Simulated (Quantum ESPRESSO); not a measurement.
## two Co on Sn sites of SnO2, 3.19 Å apart: which magnetic order is lowest

Wanted: the moments of two Co on Sn sites of SnO2, 3.19 Å apart and the energy of each order that was tried.

Calculated with Quantum ESPRESSO 7.5; PBE; plane waves with GBRV 1.5 PBE potentials, no spin-orbit coupling.

### Step 1. The structure

The cell holds 18 atoms: 2 Co, 4 Sn and 12 O. Cell: a = 4.737 Å, b = 4.737 Å, c = 9.558 Å, α = 90.0°, β = 90.0°, γ = 90.0°. It derives from SnO2.

The lattice constants of the host were typed from memory of published values.

### Step 2. Run 1 (ferro ++)

The signs are those of the starting moments on the seeded atoms, the atoms that are given a moment.

File pw.in:

```
&CONTROL
  calculation = 'scf'
  prefix = 'pwscf'
  outdir = './tmp'
  pseudo_dir = './pseudo'
  disk_io = 'nowf'
/
&SYSTEM
  ibrav = 0
  celldm(1) = 8
  nat = 18
  ntyp = 3
  ecutwfc = 40
  ecutrho = 280
  nbnd = 105
  occupations = 'smearing'
  smearing = 'fd'
  degauss = 0.00367493
  nspin = 2
  starting_magnetization(1) = 0.1588
  starting_magnetization(2) = 0
  starting_magnetization(3) = 0
/
&ELECTRONS
  conv_thr = 3.6d-08
  electron_maxstep = 150
  mixing_beta = 0.3
/
ATOMIC_SPECIES
Co     58.9332 co_pbe_v1.2.uspp.F.UPF
Sn    118.7100 sn_pbe_v1.4.uspp.F.UPF
O      15.9990 o_pbe_v1.2.uspp.F.UPF
CELL_PARAMETERS alat
   1.1189540815440    0.0000000000000    0.0000000000000
   0.0000000000000    1.1189540815440    0.0000000000000
   0.0000000000000    0.0000000000000    2.2577502873966
ATOMIC_POSITIONS crystal
Co      0.0000000000    0.0000000000    0.0000000000
Sn      0.5000000000    0.5000000000    0.1666666700
O       0.3070000000    0.3070000000    0.0000000000
O       0.6930000000    0.6930000000    0.0000000000
O       0.8070000000    0.1930000000    0.1666666700
O       0.1930000000    0.8070000000    0.1666666700
Co      0.0000000000    0.0000000000    0.3333333300
Sn      0.5000000000    0.5000000000    0.5000000000
O       0.3070000000    0.3070000000    0.3333333300
O       0.6930000000    0.6930000000    0.3333333300
O       0.8070000000    0.1930000000    0.5000000000
O       0.1930000000    0.8070000000    0.5000000000
Sn      0.0000000000    0.0000000000    0.6666666700
Sn      0.5000000000    0.5000000000    0.8333333300
O       0.3070000000    0.3070000000    0.6666666700
O       0.6930000000    0.6930000000    0.6666666700
O       0.8070000000    0.1930000000    0.8333333300
O       0.1930000000    0.8070000000    0.8333333300
K_POINTS automatic
5 5 3 0 0 0
```

Started as:

```console
$ OMP_NUM_THREADS=1 mpirun -n 4 pw.x -nk 4 -in pw.in > pw.out
```

Output:

```text
Program PWSCF v.7.5 starts

     Message from routine setup:
     using ibrav=0 with symmetry is DISCOURAGED, use correct ibrav instead

     K-points division:     npool     =       4
     Subspace diagonalization in iterative solution of the eigenvalue problem:

     G-vector sticks info
     --------------------
     sticks:   dense  smooth     PW     G-vecs:    dense   smooth      PW
     Sum        1781    1009    293               114485    49409    7507

     Using Slab Decomposition

     bravais-lattice index     =            0
     lattice parameter (alat)  =       8.0000  a.u.
     unit-cell volume          =    1447.3394 (a.u.)^3
     number of atoms/cell      =           18
     number of atomic types    =            3
     number of electrons       =       162.00
     number of Kohn-Sham states=          105
     kinetic-energy cutoff     =      40.0000  Ry
     charge density cutoff     =     280.0000  Ry
     scf convergence threshold =      3.6E-08
     mixing beta               =       0.3000
     number of iterations used =            8  plain     mixing
     Exchange-correlation= SLA  PW   PBE  PBE
                           (   1   4   3   4   0   0   0)

     celldm(1)=   8.000000  celldm(2)=   0.000000  celldm(3)=   0.000000
     celldm(4)=   0.000000  celldm(5)=   0.000000  celldm(6)=   0.000000

     crystal axes: (cart. coord. in units of alat)
               a(1) = (   1.118954   0.000000   0.000000 )
               a(2) = (   0.000000   1.118954   0.000000 )
               a(3) = (   0.000000   0.000000   2.257750 )

     reciprocal axes: (cart. coord. in units 2 pi/alat)
               b(1) = (  0.893692  0.000000  0.000000 )
               b(2) = (  0.000000  0.893692  0.000000 )
               b(3) = (  0.000000  0.000000  0.442919 )

     PseudoPot. # 1 for Co read from file:
     co_pbe_v1.2.uspp.F.UPF
     Pseudo is Ultrasoft + core correction, Zval = 17.0
     Generated by new atomic code, or converted to UPF format
     Using radial grid of  863 points,  6 beta functions with:
                l(1) =   0
                l(2) =   0
                l(3) =   1
                l(4) =   1
                l(5) =   2
                l(6) =   2
     Q(r) pseudized with  8 coefficients,  rinner =    1.200   1.200   1.200
                                                       1.200   1.200

     PseudoPot. # 2 for Sn read from file:
     sn_pbe_v1.4.uspp.F.UPF
     Pseudo is Ultrasoft + core correction, Zval = 14.0
     Generated by new atomic code, or converted to UPF format
     Using radial grid of  891 points,  6 beta functions with:
                l(1) =   0
                l(2) =   0
                l(3) =   1
                l(4) =   1
                l(5) =   2
                l(6) =   2
     Q(r) pseudized with  8 coefficients,  rinner =    1.350   1.350   1.350
                                                       1.350   1.350

     PseudoPot. # 3 for O  read from file:
     o_pbe_v1.2.uspp.F.UPF
     Pseudo is Ultrasoft + core correction, Zval =  6.0
     Generated by new atomic code, or converted to UPF format
     Using radial grid of  737 points,  5 beta functions with:
                l(1) =   0
                l(2) =   0
                l(3) =   1
                l(4) =   1
                l(5) =   2
     Q(r) pseudized with  8 coefficients,  rinner =    0.900   0.900   0.900
                                                       0.900   0.900

     atomic species   valence    mass     pseudopotential
     Co               17.00    58.93320     Co( 1.00)
     Sn               14.00   118.71000     Sn( 1.00)
     O                 6.00    15.99900     O ( 1.00)

     Starting magnetic structure
     atomic species   magnetization
     Co              0.159
     Sn              0.000
     O               0.000

      8 Sym. Ops., with inversion, found ( 4 have fractional translation)

   Cartesian axes

     site n.     atom                  positions (alat units)
         1        Co     tau(   1) = (   0.0000000   0.0000000   0.0000000  )
         2        Sn     tau(   2) = (   0.5594770   0.5594770   0.3762917  )
         3        O      tau(   3) = (   0.3435189   0.3435189   0.0000000  )
         4        O      tau(   4) = (   0.7754352   0.7754352   0.0000000  )
         5        O      tau(   5) = (   0.9029959   0.2159581   0.3762917  )
         6        O      tau(   6) = (   0.2159581   0.9029959   0.3762917  )
         7        Co     tau(   7) = (   0.0000000   0.0000000   0.7525834  )
         8        Sn     tau(   8) = (   0.5594770   0.5594770   1.1288751  )
         9        O      tau(   9) = (   0.3435189   0.3435189   0.7525834  )
        10        O      tau(  10) = (   0.7754352   0.7754352   0.7525834  )
        11        O      tau(  11) = (   0.9029959   0.2159581   1.1288751  )
        12        O      tau(  12) = (   0.2159581   0.9029959   1.1288751  )
        13        Sn     tau(  13) = (   0.0000000   0.0000000   1.5051669  )
        14        Sn     tau(  14) = (   0.5594770   0.5594770   1.8814586  )
        15        O      tau(  15) = (   0.3435189   0.3435189   1.5051669  )
        16        O      tau(  16) = (   0.7754352   0.7754352   1.5051669  )
        17        O      tau(  17) = (   0.9029959   0.2159581   1.8814586  )
        18        O      tau(  18) = (   0.2159581   0.9029959   1.8814586  )

     number of k points=    18  Fermi-Dirac smearing, width (Ry)=  0.0037
                       cart. coord. in units 2pi/alat
        k(    1) = (   0.0000000   0.0000000   0.0000000), wk =   0.0133333
        k(    2) = (   0.0000000   0.0000000   0.1476396), wk =   0.0266667
        k(    3) = (   0.0000000   0.1787383   0.0000000), wk =   0.0533333
        k(    4) = (   0.0000000   0.1787383   0.1476396), wk =   0.1066667
        k(    5) = (   0.0000000   0.3574767   0.0000000), wk =   0.0533333
        [... 13 further k-points ...]

     Dense  grid:   114485 G-vectors     FFT dimensions: (  48,  48, 108)

     Smooth grid:    49409 G-vectors     FFT dimensions: (  40,  40,  75)

     Check: negative core charge=   -0.000011
     Generating pointlists ...
     new r_m :   0.1999 (alat units)  1.5993 (a.u.) for type    1
     new r_m :   0.1999 (alat units)  1.5993 (a.u.) for type    2
     new r_m :   0.1999 (alat units)  1.5993 (a.u.) for type    3

     Initial potential from superposition of free atoms

     starting charge     155.9998, renormalised to     162.0000
     Starting wfcs are  110 randomized atomic wfcs

     Self-consistent Calculation

     iteration #  1     ecut=    40.00 Ry     beta= 0.30
     Davidson diagonalization with overlap
     ethr =  1.00E-02,  avg # of iterations =  3.5

     total energy              =   -1604.61234306 Ry
     estimated scf accuracy    <      45.35812104 Ry

     total magnetization       =     4.63 Bohr mag/cell
     absolute magnetization    =     4.87 Bohr mag/cell

     iteration #  2     ecut=    40.00 Ry     beta= 0.30
     Davidson diagonalization with overlap
     ethr =  1.00E-02,  avg # of iterations =  3.0

     total energy              =   -1615.87457790 Ry
     estimated scf accuracy    <     101.18289145 Ry

     total magnetization       =     0.15 Bohr mag/cell
     absolute magnetization    =     0.57 Bohr mag/cell

     iteration #  3     ecut=    40.00 Ry     beta= 0.30
     Davidson diagonalization with overlap
     ethr =  1.00E-02,  avg # of iterations =  3.1

     total energy              =   -1620.01408474 Ry
     estimated scf accuracy    <      33.72182573 Ry

     total magnetization       =     0.61 Bohr mag/cell
     absolute magnetization    =     0.70 Bohr mag/cell

     [... further iterations left out ...]

     iteration # 26     ecut=    40.00 Ry     beta= 0.30
     Davidson diagonalization with overlap
     ethr =  6.58E-11,  avg # of iterations =  2.2

     total energy              =   -1621.34763038 Ry
     estimated scf accuracy    <       0.00000015 Ry

     total magnetization       =     2.24 Bohr mag/cell
     absolute magnetization    =     2.63 Bohr mag/cell

     iteration # 27     ecut=    40.00 Ry     beta= 0.30
     Davidson diagonalization with overlap
     ethr =  6.58E-11,  avg # of iterations =  2.0

     total energy              =   -1621.34763015 Ry
     estimated scf accuracy    <       0.00000004 Ry

     total magnetization       =     2.24 Bohr mag/cell
     absolute magnetization    =     2.64 Bohr mag/cell

     iteration # 28     ecut=    40.00 Ry     beta= 0.30
     Davidson diagonalization with overlap
     ethr =  2.61E-11,  avg # of iterations =  3.0

     total energy              =   -1621.34763036 Ry
     estimated scf accuracy    <       0.00000005 Ry

     total magnetization       =     2.25 Bohr mag/cell
     absolute magnetization    =     2.64 Bohr mag/cell

     iteration # 29     ecut=    40.00 Ry     beta= 0.30
     Davidson diagonalization with overlap
     ethr =  2.61E-11,  avg # of iterations =  2.4

     Magnetic moment per site  (integrated on atomic sphere of radius R)
     atom   1 (R=0.200)  charge= 14.3065  magn=  0.8319
     atom   2 (R=0.200)  charge=  9.6778  magn= -0.0010
     atom   3 (R=0.200)  charge=  5.5788  magn=  0.0260
     atom   4 (R=0.200)  charge=  5.5788  magn=  0.0260
     atom   5 (R=0.200)  charge=  5.4701  magn=  0.1254
     atom   6 (R=0.200)  charge=  5.4701  magn=  0.1254
     atom   7 (R=0.200)  charge= 14.3065  magn=  0.8319
     atom   8 (R=0.200)  charge=  9.6773  magn= -0.0008
     atom   9 (R=0.200)  charge=  5.5788  magn=  0.0260
     atom  10 (R=0.200)  charge=  5.5788  magn=  0.0260
     atom  11 (R=0.200)  charge=  5.5879  magn=  0.0269
     atom  12 (R=0.200)  charge=  5.5879  magn=  0.0269
     atom  13 (R=0.200)  charge=  9.6772  magn= -0.0007
     atom  14 (R=0.200)  charge=  9.6773  magn= -0.0008
     atom  15 (R=0.200)  charge=  5.6807  magn= -0.0017
     atom  16 (R=0.200)  charge=  5.6807  magn= -0.0017
     atom  17 (R=0.200)  charge=  5.5879  magn=  0.0269
     atom  18 (R=0.200)  charge=  5.5879  magn=  0.0269

     End of self-consistent calculation

     [... lines left out ...]
     the Fermi energy is     8.4352 ev

!    total energy              =   -1621.34763048 Ry
     estimated scf accuracy    <          8.2E-10 Ry
     smearing contrib. (-TS)   =      -0.00504364 Ry
     internal energy E=F+TS    =   -1621.34258684 Ry

     The total energy is F=E-TS. E is the sum of the following terms:
     one-electron contribution =    -774.94643098 Ry
     hartree contribution      =     492.44408549 Ry
     xc contribution           =    -324.97984623 Ry
     ewald contribution        =   -1013.86039511 Ry

     total magnetization       =     2.25 Bohr mag/cell
     absolute magnetization    =     2.64 Bohr mag/cell

     convergence has been achieved in  29 iterations

=------------------------------------------------------------------------------=
   JOB DONE.
=------------------------------------------------------------------------------=
```

It took 6.9 min on 4 MPI ranks of Arm Neoverse V2, shared host; peak memory 1.3 GiB.

Spin moment in the atom's sphere by atom:

```tsv
atom	spin moment in the atom's sphere (μB)
Co1	0.832
Sn2	-0.001
O3	0.026
O4	0.026
O5	0.125
O6	0.125
Co7	0.832
Sn8	-0.001
O9	0.026
O10	0.026
O11	0.027
O12	0.027
Sn13	-0.001
Sn14	-0.001
O15	-0.002
O16	-0.002
O17	0.027
O18	0.027
```

This step gave:

- smearing term TS: 0.06862 eV
- magnetization: 2.246 μB
- absolute magnetization: 2.637 μB
- final state: ferromagnetic

Spin density in the ac plane at fractional y = 0.000, with atoms of Co and Sn within 0.2 Å of it.

Values in e/Å³, 24 rows by 14 columns, each cell a mean:
```
1.0 0.6 0.1 0.0 0.0 0.0 0.0 0.0 0.0 0.0 0.0 0.0 0.3 0.9
0.0 0.1 0.0 0.0 0.0 0.0 0.0 0.0 0.0 0.0 0.0 0.0 0.0 0.1
0.0 0.0 0.0 0.0 0.0 0.0 0.0 0.0 0.0 0.0 0.0 0.0 0.0 0.0
0.0 0.0 0.0 0.0 0.0 0.0 0.0 0.0 0.0 0.0 0.0 0.0 0.0 0.0
0.0 0.0 0.0 0.0 0.0 0.0 0.0 0.0 0.0 0.0 0.0 0.0 0.0 0.0
0.0 0.0 0.0 0.0 0.0 0.0 0.0 0.0 0.0 0.0 0.0 0.0 0.0 0.0
0.0 0.0 0.0 0.0 0.0 0.0 0.0 0.0 0.0 0.0 0.0 0.0 0.0 0.0
0.0 0.0 0.0 0.0 0.0 0.0 0.0 0.0 0.0 0.0 0.0 0.0 0.0 0.0
0.0 0.0 0.0 0.0 0.0 0.0 0.0 0.0 0.0 0.0 0.0 0.0 0.0 0.0
0.0 0.0 0.0 0.0 0.0 0.0 0.0 0.0 0.0 0.0 0.0 0.0 0.0 0.0
0.0 0.0 0.0 0.0 0.0 0.0 0.0 0.0 0.0 0.0 0.0 0.0 0.0 0.0
0.0 0.0 0.0 0.0 0.0 0.0 0.0 0.0 0.0 0.0 0.0 0.0 0.0 0.0
0.0 0.0 0.0 0.0 0.0 0.0 0.0 0.0 0.0 0.0 0.0 0.0 0.0 0.0
0.0 0.0 0.0 0.0 0.0 0.0 0.0 0.0 0.0 0.0 0.0 0.0 0.0 0.0
0.2 0.2 0.1 0.0 0.0 0.0 0.0 0.0 0.0 0.0 0.0 0.0 0.1 0.2
2.2 1.1 0.2 0.0 0.0 0.0 0.0 0.0 0.0 0.0 0.0 0.1 0.4 1.6
1.0 0.6 0.1 0.0 0.0 0.0 0.0 0.0 0.0 0.0 0.0 0.0 0.3 0.9
0.0 0.1 0.0 0.0 0.0 0.0 0.0 0.0 0.0 0.0 0.0 0.0 0.0 0.1
0.0 0.0 0.0 0.0 0.0 0.0 0.0 0.0 0.0 0.0 0.0 0.0 0.0 0.0
0.0 0.0 0.0 0.0 0.0 0.0 0.0 0.0 0.0 0.0 0.0 0.0 0.0 0.0
0.0 0.0 0.0 0.0 0.0 0.0 0.0 0.0 0.0 0.0 0.0 0.0 0.0 0.0
0.0 0.0 0.0 0.0 0.0 0.0 0.0 0.0 0.0 0.0 0.0 0.0 0.0 0.0
0.2 0.2 0.1 0.0 0.0 0.0 0.0 0.0 0.0 0.0 0.0 0.0 0.1 0.2
2.2 1.1 0.2 0.0 0.0 0.0 0.0 0.0 0.0 0.0 0.0 0.1 0.4 1.7
```
Columns run along a (4.7 Å), rows up along c (9.6 Å). Atoms in or near the plane, at fractional coordinates: Co at (0.00, 0.00), Co at (0.00, 0.33), Sn at (0.00, 0.67).

Valence density in the ac plane at fractional y = 0.000, with atoms of Co and Sn within 0.2 Å of it. It is the smooth field of the valence electrons, not physical close to the nuclei.

Ten steps, logarithmic in the rise over the least value, from '_' (0 e/Å³) to '@' (38 e/Å³), each cell a mean:
```
@@**--________________..==%%
==--..__________________::--
........______________......
__......____________......__
........____________........
::....________________....::
++==::________________..--++
****--..______________::++**
**++--..______________..==**
==--..________________..::--
........______________......
__......____________........
__......____________........
::....________________......
**==::________________..--++
@@##--________________..++%%
@@**--________________..==%%
==--..__________________::--
........______________......
__......____________......__
__......______________....__
::....__________________....
**==::________________..--++
@@##--________________..++%%
```
Columns run along a (4.7 Å), rows up along c (9.6 Å). Atoms in or near the plane, at fractional coordinates: Co at (0.00, 0.00), Co at (0.00, 0.33), Sn at (0.00, 0.67).

(Continued in part 2 of 2.)

[Logs and program files are shortened in this print: banners, set-up blocks, solver, clock and traceback lines can be left out without a mark of their own.]

[Logs are printed without paths, hosts, clocks, repeated set-up lines and the standing remarks that a program may print on its own settings, such as how far it seeks lower states.]

[Hosts, paths, dates, database ids (printed as entryN), source tags and the programs' standing remarks are cut or masked in the printed files.]

[Where a cell is said to come from a database of computed structures, the database is the Materials Project.]
